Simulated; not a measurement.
# Rh(100) / 4 layers Ir(100) / Rh(100): conductance against the smearing width, part 2 of 2

A convergence study of Rh(100) / 4 layers Ir(100) / Rh(100) over the smearing width.

unnamed code; plane-wave DFT, PBE, PAW files; ballistic transport by layer matching (Landauer), zero bias.

So far, transmission per spin nearest the Fermi level: step 4 (rung 3) 1.82. Also lead conductance per cell (G₀): step 4 2.16.

**5. Rung 4**

This rung of a ladder sets the smearing width to 0.05 eV.

input.yaml reads:

```yaml
crystal:
  lattice:
    - [2.6891977995, 0.0, 0.0]
    - [0.0, 2.6891977995, 0.0]
    - [0.0, 0.0, 23.0384854814]
  atoms:
    - { symbol: Rh, position: [0.0, 0.0, 0.0412689888] }
    - { symbol: Rh, position: [0.5, 0.5, 0.1238069665] }
    - { symbol: Rh, position: [0.0, 0.0, 0.2063449442] }
    - { symbol: Rh, position: [0.5, 0.5, 0.2888829218] }
    - { symbol: Ir, position: [0.0, 0.0, 0.372613933] }
    - { symbol: Ir, position: [0.5, 0.5, 0.4575379777] }
    - { symbol: Ir, position: [0.0, 0.0, 0.5424620223] }
    - { symbol: Ir, position: [0.5, 0.5, 0.627386067] }
    - { symbol: Rh, position: [0.0, 0.0, 0.7111170782] }
    - { symbol: Rh, position: [0.5, 0.5, 0.7936550558] }
    - { symbol: Rh, position: [0.0, 0.0, 0.8761930335] }
    - { symbol: Rh, position: [0.5, 0.5, 0.9587310112] }
kpoints:
  mp_grid: { grid: [12, 12, 2] }
hamiltonian:
  xc: pbe
scf:
  occupations: { method: fermi_dirac, width: 0.05 }
output:
  transmission:
    leads: [[0, 1]]
    kmesh: [18, 18]
    e_range: [-0.27, 0.27]
    de: 0.036
```

The run is started by

```bash
$ dft run input.yaml --threads 4 --pin off --max-ram 8192MiB --backend cpu --events-out ev --progress --plain --runs-dir out
```

Numbers of over 12 decimals in the logs are rounded to 6 here.

The program printed:

```text
[...]
Crystal: 12 atoms, lattice volume = 166.609 Å³
Basis set: ecut = 420 eV, 3289 PW (Γ)
Bands: 123, of which v1, the nominal top of the filled ones, is band 102 counted from 1 (101 counted from 0)
Symmetry: 16 space group operations
[...]
k-points: 56 of 288
[...]
--- Transmission ---
  basis      : 69 plane waves across, 45 finite elements along
  points     : 55, standing for a mesh of 18 x 18
[...]
filled         : 19.0 meV over the level at which it is neutral
    channels       : 2.246914e0 a spin
[...]
slowest decay  : 0.0487 /Å at (0.5000, 0.2778)
  junction   : crystal 0 to crystal 0, 0.70 to 21.83 Å
    transmission   : 1.878179e0 a spin
[...]
resistance     : 7.8197e-5 Ω µm² beyond half of each lead's own
[key lines of the parts left out:]
SCF converged after 7 iterations
Free energy (F): -98964.381202 eV
Fermi energy:    23.548395 eV
```

It took 43 s on 4 threads of Arm Neoverse V1, shared host; peak memory 1.2 GiB; 2.6 min of CPU time.

This step gave:

| Property | Result |
| --- | --- |
| free energy | -98964.3812 eV |
| energy at zero smearing | -98964.3332 eV |
| Fermi energy | 23.55 eV |
| step of the lead's potential | 2.5 meV |
| ballistic conductance of the lead | 2.37e15 S/m² |
| estimated errors of the lead's conductance | 0, 8.2, 1.6 % (band edges, k-mesh, distance from neutral) |
| lead conductance per cell | 2.213 G₀ |
| conductance of the junction | 2.00e15 S/m² |
| junction conductance per cell | 1.867 G₀ |
| estimated errors of the junction's conductance | 0.1, 0, 5.6, 0.5, 0.9 % (energy step, band edges, k-mesh, leads' steps, distance from neutral) |
| area resistance that the stack adds (contact term taken off, spin by spin) | 0.07820 fΩ m² |

Per spin. The transmission, zone mean by energy, zero at the Fermi level:

```tsv
energy (eV)	transmission, zone mean
-0.270	1.82
-0.234	1.83
-0.198	1.81
-0.162	1.80
-0.126	1.82
-0.090	1.79
-0.054	1.79
-0.018	1.86
0.018	1.88
0.054	1.91
0.090	1.95
0.126	1.94
0.162	1.92
0.198	1.90
0.234	1.87
0.270	1.93
```

The conductance of the junction is 2.0e15 S/m², 0.68 % over the 2.0e15 S/m² of the last finished run, within the error estimates, leads' steps apart, of 5.5 and 5.6 %.

**6. Rung 5**

This rung of a ladder sets the smearing width to 0.025 eV.

Changes to input.yaml since step 5:

```diff
@@ -23,3 +23,3 @@
 scf:
-  occupations: { method: fermi_dirac, width: 0.05 }
+  occupations: { method: fermi_dirac, width: 0.025 }
 output:
```

The program printed:

```text
[...]
Crystal: 12 atoms, lattice volume = 166.609 Å³
Basis set: ecut = 420 eV, 3289 PW (Γ)
Bands: 123, of which v1, the nominal top of the filled ones, is band 102 counted from 1 (101 counted from 0)
Symmetry: 16 space group operations
[...]
k-points: 56 of 288
[...]
--- Transmission ---
  basis      : 69 plane waves across, 45 finite elements along
  points     : 55, standing for a mesh of 18 x 18
[...]
filled         : 39.8 meV over the level at which it is neutral
    channels       : 2.296296e0 a spin
[...]
slowest decay  : 0.0501 /Å at (0.5000, 0.2778)
  junction   : crystal 0 to crystal 0, 0.70 to 21.83 Å
    transmission   : 1.899363e0 a spin
[...]
resistance     : 8.2786e-5 Ω µm² beyond half of each lead's own
[key lines of the parts left out:]
SCF converged after 7 iterations
Free energy (F): -98964.347039 eV
Fermi energy:    23.565944 eV
```

Run time: 43 s. Hardware: 4 threads; peak memory 1.2 GiB; 2.6 min of CPU time.

Numbers from this step:

```
free energy                                                                : -98964.3470 eV
energy at zero smearing                                                    : -98964.3365 eV
Fermi energy                                                               : 23.57 eV
step of the lead's potential                                               : 3.3 meV
ballistic conductance of the lead                                          : 2.42e15 S/m²
estimated errors of the lead's conductance                                 : 0, 8.3, 3.5 % (band edges, k-mesh, distance from neutral)
lead conductance per cell                                                  : 2.256 G₀
conductance of the junction                                                : 2.01e15 S/m²
junction conductance per cell                                              : 1.880 G₀
estimated errors of the junction's conductance                             : 0.1, 0, 5.6, 0.6, 1.8 % (energy step, band edges, k-mesh, leads' steps, distance from neutral)
area resistance that the stack adds (contact term taken off, spin by spin) : 0.08279 fΩ m²
```

Per spin. Transmission, zone mean against energy, zero at the Fermi level:

```tsv
energy (eV)	transmission, zone mean
-0.270	1.84
-0.234	1.82
-0.198	1.80
-0.162	1.82
-0.126	1.78
-0.090	1.78
-0.054	1.84
-0.018	1.87
0.018	1.90
0.054	1.94
0.090	1.94
0.126	1.94
0.162	1.90
0.198	1.89
0.234	1.92
0.270	1.93
```

The conductance of the junction is 2.0e15 S/m², 0.69 % over the 2.0e15 S/m² of the last finished run, within the error estimates, leads' steps apart, of 5.6 and 5.6 %.

**7. Cost and result by level**

Times are for 4 threads of Arm Neoverse V1, shared host. Results by setting:

```tsv
no.	rung (eV)	conductance of the junction (S/m²)	area resistance that the stack adds (contact term taken off, spin by spin) (fΩ m²)	time	memory (GiB)
1	0.025	2.01e15	0.08279	43 s	1.2
2	0.05	2.00e15	0.07820	43 s	1.2
3	0.1	1.99e15	0.07204	44 s	1.2
```

The runs together. The transmission, zone mean by energy, zero at the Fermi level:

```tsv
energy (eV)	0.025	0.05	0.1
-0.270	1.84	1.82	1.83
-0.234	1.82	1.83	1.82
-0.198	1.80	1.81	1.83
-0.162	1.82	1.80	1.80
-0.126	1.78	1.82	1.80
-0.090	1.78	1.79	1.80
-0.054	1.84	1.79	1.84
-0.018	1.87	1.86	1.82
0.018	1.90	1.88	1.87
0.054	1.94	1.91	1.90
0.090	1.94	1.95	1.94
0.126	1.94	1.94	1.95
0.162	1.90	1.92	1.96
0.198	1.89	1.90	1.90
0.234	1.92	1.87	1.90
0.270	1.93	1.93	1.90
```

**8. What came out**

- conductance, smearing width 0.1: 1.987×10¹⁵ S/m²
- conductance, smearing width 0.05: 2.000×10¹⁵ S/m²
- conductance, smearing width 0.025: 2.014×10¹⁵ S/m²

Over the ladder the conductance spans 3.5 %. Distance from the last rung (0.025, 43 s): 0.4: 3.4 % in 46 s; 0.2: 2.1 % in 43 s; 0.1: 1.4 % in 44 s; 0.05: 0.69 % in 43 s. From 0.1 on, every rung lies within 2 % of the last, and the time hardly differs. The area resistance, a difference of two terms and so more sensitive, spans 0.0720 to 0.0828 fΩ m² over the rungs at advised settings. The last rung is a reference, not a proven limit, and errors from the settings that all rungs share don't show in this ladder. Spin-orbit coupling is left out, which matters for Ir. Ir(100) is compressed by 0.95 % in plane to fit Rh(100), at its own atomic volume.

[Logs are printed without paths, hosts, clocks, repeated set-up lines and the standing remarks that a program may print on its own settings, such as how far it seeks lower states.]

[Hosts, paths, dates, database ids (printed as entryN), source tags and the programs' standing remarks are cut or masked in the printed files.]
